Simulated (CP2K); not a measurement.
**Inner-shell spectrum of water trimer**

Aim: the absorption lines of gas-phase water trimer (O K edge), atom by atom, and how they depend on functional, basis and the core-level correction.

Program: CP2K 2026.2. Level of theory: linear-response TDDFT with core-valence separation, all-electron GAPW. Results are calculated unless marked as measured.

## Step 1: The starting structure

Bond lengths: O1–H4 0.971 Å, O1–H5 0.988 Å, O2–H6 0.971 Å, O2–H7 0.988 Å, O3–H8 0.971 Å, O3–H9 0.988 Å. Angles: H4–O1–H5 101.2°, H6–O2–H7 101.2°, H8–O3–H9 101.2°.

## Step 2: Relaxing the start structure

The start structure is a rough guess, built from the bonding pattern.

Contents of run.inp:

```
&GLOBAL
  PROJECT mol
  RUN_TYPE GEO_OPT
  PRINT_LEVEL LOW
  PREFERRED_DIAG_LIBRARY SCALAPACK
&END GLOBAL
&MOTION
  &GEO_OPT
    OPTIMIZER BFGS
    MAX_ITER 160
    MAX_FORCE 1.0E-3
    RMS_FORCE 6.0E-4
    MAX_DR 2.0E-2
    RMS_DR 1.0E-2
  &END GEO_OPT
&END MOTION
&FORCE_EVAL
  &DFT
    BASIS_SET_FILE_NAME BASIS_MOLOPT_UZH
    POTENTIAL_FILE_NAME POTENTIAL_UZH
    CHARGE 0
    &MGRID
      CUTOFF 320
      REL_CUTOFF 40
    &END MGRID
    &SCF
      EPS_SCF 1.0E-6
      MAX_SCF 60
    &END SCF
    &XC
      &XC_FUNCTIONAL PBE
      &END XC_FUNCTIONAL
    &END XC
  &END DFT
  &SUBSYS
    &CELL
      ABC 11 11 11
      PERIODIC XYZ
    &END CELL
    &TOPOLOGY
      &CENTER_COORDINATES
      &END CENTER_COORDINATES
    &END TOPOLOGY
    &COORD
      O    -1.063600   -1.062200   -0.528100
      O     0.974900    0.729500   -1.027500
      O     0.088700    0.332700    1.555600
      H    -1.456100   -1.543400   -1.274900
      H    -0.384800   -0.513400   -0.990000
      H     1.693400    1.364300   -1.182600
      H     0.871900    0.793200   -0.047400
      H    -0.237300    0.179000    2.457500
      H    -0.487100   -0.279800    1.037300
    &END COORD
    &KIND O
      BASIS_SET TZV2P-MOLOPT-PBE-GTH-q6
      POTENTIAL GTH-PBE-q6
    &END KIND
    &KIND H
      BASIS_SET TZV2P-MOLOPT-PBE-GTH-q1
      POTENTIAL GTH-PBE-q1
    &END KIND
  &END SUBSYS
&END FORCE_EVAL
```

Launch:

```console
> OMP_NUM_THREADS=2 cp2k.psmp -i run.inp -o run.out
```

Numbers of over 12 decimals in the logs are rounded to 6 here.

The log of the run:

```text
 [... set-up and first SCF ...]
    12 DIIS/Diag.  0.22E-05    0.6     0.00000079       -51.6807247309 -5.87E-11
  *** SCF run converged in    12 steps ***
  Electronic density on regular grids:        -24.0000000324       -0.0000000324
  Core density on regular grids:               23.9999999992       -0.0000000008
  Total charge density on r-space grids:       -0.0000000332
  Total charge density g-space grids:          -0.0000000332
  Overlap energy of the core charge distribution:               9.82415e-08
[...]
Total charge density on r-space grids:        0.0000002771
  Total charge density g-space grids:           0.0000002771
  Overlap energy of the core charge distribution:               9.47571e-08
  Self energy of the core charge distribution:               -133.062821
  Core Hamiltonian energy:                                     38.711539
  Hartree energy:                                              55.352686
  Exchange-correlation energy:                                -12.690685
  Total energy:                                               -51.689282
 ENERGY| Total FORCE_EVAL ( QS ) energy [hartree]            -51.689282
```

Run time: 11 min. Hardware: 2 threads of Arm Neoverse V2, shared host; peak memory 0.74 GiB.

The optimisation converged. Bond lengths (Å): O–H 0.970 to 0.992.

## Step 3: O K edge, PBEh(45%), aug-cc-pVDZ

These atoms are excited: O1 (bonded to 2 H, gives 1 H bond, takes 1), O2 (bonded to 2 H, gives 1 H bond, takes 1) and O3 (bonded to 2 H, gives 1 H bond, takes 1).

Contents of run.inp:

```
&GLOBAL
  PROJECT mol
  RUN_TYPE ENERGY
  PRINT_LEVEL LOW
  PREFERRED_DIAG_LIBRARY SCALAPACK
&END GLOBAL
&FORCE_EVAL
  &DFT
    BASIS_SET_FILE_NAME EMSL_BASIS_SETS
    POTENTIAL_FILE_NAME POTENTIAL
    AUTO_BASIS RI_XAS MEDIUM
    CHARGE 0
    &MGRID
      CUTOFF 300
      REL_CUTOFF 50
      NGRIDS 5
    &END MGRID
    &QS
      METHOD GAPW
    &END QS
    &POISSON
      PERIODIC NONE
      PSOLVER WAVELET
    &END POISSON
    &SCF
      SCF_GUESS ATOMIC
      EPS_SCF 1.0E-07
      MAX_SCF 60
    &END SCF
    &XC
      &XC_FUNCTIONAL
        &HYB_GGA_XC_PBEH
          _BETA 0.45
        &END HYB_GGA_XC_PBEH
      &END XC_FUNCTIONAL
      &HF
        FRACTION 0.45
        &MEMORY
          MAX_MEMORY 4800
        &END MEMORY
      &END HF
    &END XC
    &XAS_TDP
      &DONOR_STATES
        DEFINE_EXCITED BY_INDEX
        ATOM_LIST 1 2 3
        STATE_TYPES 1s 1s 1s
        N_SEARCH 3
        LOCALIZE
      &END DONOR_STATES
      TAMM_DANCOFF T
      N_EXCITED 24
      GRID O 150 200
      &KERNEL
        RI_REGION 3
        &XC_FUNCTIONAL
          &HYB_GGA_XC_PBEH
            _BETA 0.45
          &END HYB_GGA_XC_PBEH
        &END XC_FUNCTIONAL
        &EXACT_EXCHANGE
          FRACTION 0.45
        &END EXACT_EXCHANGE
      &END KERNEL
    &END XAS_TDP
    &LOCALIZE
    &END LOCALIZE
  &END DFT
  &SUBSYS
    &CELL
      ABC 12 12 12
      PERIODIC NONE
    &END CELL
    &TOPOLOGY
      &CENTER_COORDINATES
      &END CENTER_COORDINATES
    &END TOPOLOGY
    &COORD
      O    -0.936499   -1.140129   -0.561437
      O     1.082664    0.695641   -1.015100
      O     0.076580    0.238845    1.550510
      H    -1.808718   -0.898402   -0.912222
      H    -0.294127   -0.541261   -1.021453
      H     0.875578    1.596867   -1.311198
      H     0.974904    0.725672   -0.030018
      H     0.463279   -0.258130    2.288983
      H    -0.433661   -0.419103    1.011935
    &END COORD
    &KIND O
      BASIS_SET aug-cc-pVDZ
      POTENTIAL ALL
    &END KIND
    &KIND H
      BASIS_SET aug-cc-pVDZ
      POTENTIAL ALL
    &END KIND
  &END SUBSYS
&END FORCE_EVAL
```

The log of the run:

```text
[banner, memory and clock lines left out]
 [... set-up lines ...]
 [... banner ...]
 TOTAL NUMBERS AND MAXIMUM NUMBERS
  Total number of            - Atomic kinds:                                   2
                             - Atoms:                                          9
                             - Shell sets:                                    54
                             - Shells:                                        57
                             - Primitive Cartesian functions:                 93
                             - Cartesian basis functions:                    129
                             - Spherical basis functions:                    123
  Maximum angular momentum of the orbital basis functions:                     2
 SCF PARAMETERS         Density guess:                                    ATOMIC
                        max_scf:                                              60
                        max_scf_history:                                       0
                        max_diis:                                              4
                        eps_scf:                                        1.00E-07
                        eps_scf_history:                                0.00E+00
                        eps_diis:                                       1.00E-01
                        eps_eigval:                                     1.00E-05
                        level_shift [a.u.]:                             0.000000
                        Mixing method:                           DIRECT_P_MIXING
                        No outer SCF
 Extrapolation method: initial_guess
 Number of electrons:                                                         30
 Number of occupied orbitals:                                                 15
 Number of molecular orbitals:                                                15
 Number of orbital functions:                                                123
 Number of independent orbital functions:                                    123
 SCF WAVEFUNCTION OPTIMIZATION
  Step     Update method      Time    Convergence         Total energy    Change
     1 P_Mix/Diag. 0.40E+00    3.8     0.41772994      -229.0357558975 -2.29E+02
     2 P_Mix/Diag. 0.40E+00    1.5     0.25117604      -228.9868896014  4.89E-02
     3 P_Mix/Diag. 0.40E+00    1.5     0.15409641      -229.0032512474 -1.64E-02
     4 P_Mix/Diag. 0.40E+00    1.5     0.09535109      -229.0331423799 -2.99E-02
     5 DIIS/Diag.  0.50E-02    1.5     0.06230391      -229.0586172758 -2.55E-02
     6 DIIS/Diag.  0.19E-02    1.5     0.00277469      -229.1081092521 -4.95E-02
     7 DIIS/Diag.  0.56E-02    1.5     0.00438487      -229.1080522103  5.70E-05
     8 DIIS/Diag.  0.16E-03    1.5     0.00019677      -229.1081182893 -6.61E-05
     9 DIIS/Diag.  0.11E-03    1.5     0.00005514      -229.1081183226 -3.33E-08
    10 DIIS/Diag.  0.12E-04    1.5     0.00000462      -229.1081183395 -1.69E-08
    11 DIIS/Diag.  0.94E-05    1.5     0.00000324      -229.1081183397 -1.26E-10
    12 DIIS/Diag.  0.26E-05    1.5     0.00000084      -229.1081183397 -5.53E-11
    13 DIIS/Diag.  0.68E-06    1.5     0.00000027      -229.1081183397 -3.18E-12
    14 DIIS/Diag.  0.44E-06    1.5     0.00000016      -229.1081183397 -4.26E-13
    15 DIIS/Diag.  0.23E-06    1.5     0.00000006      -229.1081183397  1.42E-13
  *** SCF run converged in    15 steps ***
  Electronic density on regular grids:        -24.3879274216        5.6120725784
  Core density on regular grids:               30.0000000000       -0.0000000000
  Hard and soft densities (Lebedev):         -111.8706792810     -106.2586057061
  Total Rho_soft + Rho1_hard - Rho1_soft      -30.0000009965
  Total charge density (r-space):              -0.0000009965
  Total Rho_soft + Rho0_soft (g-space):        -0.0000010688
  Overlap energy of the core charge distribution:               1.58662e-07
  Self energy of the core charge distribution:               -227.193204
  Core Hamiltonian energy:                                    -16.351617
  Hartree energy:                                              66.262871
  Exchange-correlation energy:                                 -7.616530
  Hartree-Fock Exchange energy:                               -12.043678
  GAPW| Exc from hard and soft atomic rho1:                    -8.083206
  GAPW| local Eh = 1 center integrals:                        -24.082754
  Total energy:                                              -229.108118
  !===========================================================================!
  !                              XAS TDP                                      !
  !    Starting TDDFPT driven X-rays absorption spectroscopy calculations     !
  !===========================================================================!
  # Create and initialize the XAS_TDP environment
 LOCALIZE| The spread relative to a set of orbitals is computed
 LOCALIZE| Orbitals to be localized: Those with index between          1 and        3
 LOCALIZE| Spread defined by the Berry phase operator
 LOCALIZE| Optimal unitary transformation generated by Jacobi algorithm
  XAS_TDP| Reference calculation: Restricted Closed-Shell Kohn-Sham
  XAS_TDP| Tamm-Dancoff Approximation (TDA): On
  XAS_TDP| Transition Dipole Representation: VELOCITY
  XAS_TDP| EPS_PGF_XAS: 1.0E-05 (= EPS_PGF_ORB)
  XAS_TDP| EPS_FILTER: 1.0E-10
  XAS_TDP| Radial Grid(s) Info: Kind,  na,  nr
                                   O, 150, 200
  XAS_TDP| RI Region's Radius:  3.00 Ang
  XAS_TDP| XC Kernel Functional(s) used for the kernel:
 [... set-up lines ...]
  XAS_TDP| Exact Exchange Kernel: Yes
  EXACT_EXCHANGE| Scale: 0.450
  EXACT_EXCHANGE| Potential : Coulomb
  EXACT_EXCHANGE| EPS_SCREENING: 1.0E-08
  XAS_TDP| Overlap matrix occupation:  1.00
  # Localizing core orbitals for better identification
    Spread Functional     sum_in -w_i ln(|z_in|^2)    sum_in w_i(1-|z_in|^2)
                          sum_in w_i(1-|z_in|^2)/n
    Initial Spread (Berry) :                 0.1636599683        0.1635457329
                                             0.0545152443
    Localization by iterative Jacobi rotation
    Localization  for spin   1 converged in      2 iterations
    Spread Functional     sum_in -w_i ln(|z_in|^2)    sum_in w_i(1-|z_in|^2)
                          sum_in w_i(1-|z_in|^2)/n
    Total Spread (Berry) :                   0.1604259022        0.1603161842
                                             0.0534387281
  # Diagonalize localized MOs wrt the KS matrix in the subspace of each excited
    atom for better donor state identification.
  # Assign the relevant subset of the    3  lowest energy MOs to excited atoms
                    Associated    Associated        Distance to   MO spread (Ang^2)
  Spin  MO index    atom index     atom kind    MO center (Ang)   -w_i ln(|z_ij|^2)
     1         1             2             O          1.092E-04           1.497E-02
     1         2             1             O          1.076E-04           1.497E-02
     1         3             3             O          1.071E-04           1.497E-02
  # Integrating the xc kernel on the atomic grids ...
      Excited atom, natoms in RI_REGION:
                 1                    7
                 2                    7
                 3                    7
  # Computing the RI 3-center Coulomb integrals ...
  # Computing the RI 3-center Exchange integrals for batch    1(/   2) of 2 atoms of kind: O
  # Start of calculations for donor state of type 1s for atom   2 of kind O
    The following localized MO(s) have been associated with the donor state(s)
    based on the overlap with the components of a minimal STO basis:
                                             Spin   MO index     overlap(sum)
                                                1          1          0.99787
    The next best overlap for spin 1 is 0.00000 for MO with index    1
    Mulliken population analysis retricted to the associated MO(s) yields:
                                                  Spin  MO index     charge
                                                     1         1      0.998
    Calculations done:
    First singlet XAS excitation energy (eV):                529.996323
  # Start of calculations for donor state of type 1s for atom   3 of kind O
    The following localized MO(s) have been associated with the donor state(s)
    based on the overlap with the components of a minimal STO basis:
                                             Spin   MO index     overlap(sum)
                                                1          3          0.99783
    The next best overlap for spin 1 is 0.00000 for MO with index    1
    Mulliken population analysis retricted to the associated MO(s) yields:
                                                  Spin  MO index     charge
                                                     1         3      0.998
    Calculations done:
    First singlet XAS excitation energy (eV):                529.960165
  # Computing the RI 3-center Exchange integrals for batch    2(/   2) of 1 atoms of kind: O
  # Start of calculations for donor state of type 1s for atom   1 of kind O
    The following localized MO(s) have been associated with the donor state(s)
    based on the overlap with the components of a minimal STO basis:
                                             Spin   MO index     overlap(sum)
                                                1          2          0.99781
    The next best overlap for spin 1 is 0.00000 for MO with index    1
    Mulliken population analysis retricted to the associated MO(s) yields:
                                                  Spin  MO index     charge
                                                     1         2      0.998
    Calculations done:
    First singlet XAS excitation energy (eV):                529.980804
  !===========================================================================!
  !     End of TDDFPT driven X-rays absorption spectroscopy calculations      !
  !===========================================================================!
 ENERGY| Total FORCE_EVAL ( QS ) energy [hartree]           -229.108118
```

The job ended after 34 s (2 threads; peak memory 1.2 GiB).

123 basis functions. The leading line of an atom is its first one with 35 % of the strongest within 2.5 eV of its lowest line over the strength cut. The first lines with a strength over 0.0015, states within 0.01 eV together:

| atom | energy (eV) | states | strength, one atom |
| --- | --- | --- | --- |
| O1 (bonded to 2 H, gives 1 H bond, takes 1) | 529.98 | 1 | 0.0143 |
|  | 531.71 | 1 | 0.0102 |
|  | 532.03 | 1 | 0.0093 |
|  | 532.62 | 1 | 0.0063 |
|  | 533.20 | 1 | 0.0045 |
|  | 533.42 | 1 | 0.0088 |
|  | 533.66 | 1 | 0.0022 |
| O2 (bonded to 2 H, gives 1 H bond, takes 1) | 530.00 | 1 | 0.0141 |
|  | 531.71 | 1 | 0.0111 |
|  | 531.97 | 1 | 0.0098 |
|  | 532.76 | 1 | 0.0057 |
|  | 533.07 | 1 | 0.0052 |
|  | 533.43 | 1 | 0.0072 |
|  | 533.86 | 1 | 0.0035 |
| O3 (bonded to 2 H, gives 1 H bond, takes 1) | 529.96 | 1 | 0.0133 |
|  | 531.43 | 1 | 0.0085 |
|  | 531.91 | 1 | 0.0090 |
|  | 532.70 | 1 | 0.0076 |
|  | 533.00 | 1 | 0.0049 |
|  | 533.02 | 1 | 0.0074 |
|  | 533.68 | 1 | 0.0072 |

On this uncorrected scale the thresholds (GW2X ionisation energy less its shift, from the run below) lie at O1 533.2, O2 533.2 and O3 533.1 eV; lines above them are discretised continuum.

Broadened with Gaussians of full width 0.5 eV, alike atoms added (oscillator strength per eV; rows of zeros left out):

| E (eV) | sum | O1 | O2 | O3 |
| --- | --- | --- | --- | --- |
| 529.50 | 0.006 | 0.002 | 0.002 | 0.002 |
| 529.75 | 0.044 | 0.015 | 0.014 | 0.015 |
| 530.00 | 0.077 | 0.027 | 0.026 | 0.024 |
| 530.25 | 0.035 | 0.012 | 0.013 | 0.010 |
| 530.50 | 0.004 | 0.001 | 0.002 | 0.001 |
| 531.00 | 0.002 | 0.000 | 0.000 | 0.002 |
| 531.25 | 0.015 | 0.002 | 0.002 | 0.011 |
| 531.50 | 0.045 | 0.013 | 0.014 | 0.018 |
| 531.75 | 0.076 | 0.026 | 0.031 | 0.018 |
| 532.00 | 0.067 | 0.025 | 0.027 | 0.016 |
| 532.25 | 0.029 | 0.013 | 0.009 | 0.006 |
| 532.50 | 0.029 | 0.012 | 0.006 | 0.011 |
| 532.75 | 0.049 | 0.011 | 0.014 | 0.024 |
| 533.00 | 0.055 | 0.010 | 0.016 | 0.028 |
| 533.25 | 0.053 | 0.021 | 0.017 | 0.015 |
| 533.50 | 0.052 | 0.022 | 0.018 | 0.012 |
| 533.75 | 0.060 | 0.018 | 0.027 | 0.016 |
| 534.00 | 0.081 | 0.030 | 0.037 | 0.014 |
| 534.25 | 0.082 | 0.027 | 0.027 | 0.029 |
| 534.50 | 0.073 | 0.015 | 0.022 | 0.036 |
| 534.75 | 0.048 | 0.013 | 0.013 | 0.023 |
| 535.00 | 0.037 | 0.017 | 0.009 | 0.011 |
| 535.25 | 0.026 | 0.017 | 0.005 | 0.004 |
| 535.50 | 0.023 | 0.011 | 0.003 | 0.009 |
| 535.75 | 0.034 | 0.009 | 0.008 | 0.017 |
| 536.00 | 0.040 | 0.011 | 0.017 | 0.013 |
| 536.25 | 0.025 | 0.008 | 0.012 | 0.005 |
| 536.50 | 0.014 | 0.006 | 0.005 | 0.003 |
| 536.75 | 0.011 | 0.004 | 0.004 | 0.003 |
| 537.00 | 0.009 | 0.003 | 0.004 | 0.002 |
| 537.25 | 0.009 | 0.003 | 0.003 | 0.003 |
| 537.50 | 0.010 | 0.005 | 0.002 | 0.002 |
| 537.75 | 0.006 | 0.003 | 0.002 | 0.001 |
| 538.00 | 0.003 | 0.001 | 0.001 | 0.000 |
| 538.25 | 0.007 | 0.001 | 0.003 | 0.003 |
| 538.50 | 0.018 | 0.004 | 0.006 | 0.008 |
| 538.75 | 0.021 | 0.008 | 0.005 | 0.008 |
| 539.00 | 0.011 | 0.006 | 0.002 | 0.003 |
| 539.25 | 0.005 | 0.003 | 0.001 | 0.001 |

(Part 1 of 2 ends here.)

[Banner, clock and machine lines of the logs are left out without a mark of their own.]

[Logs are printed without paths, hosts, clocks, repeated set-up lines and the standing remarks that a program may print on its own settings, such as how far it seeks lower states.]

[Hosts, paths, dates, database ids (printed as entryN), source tags and the programs' standing remarks are cut or masked in the printed files.]
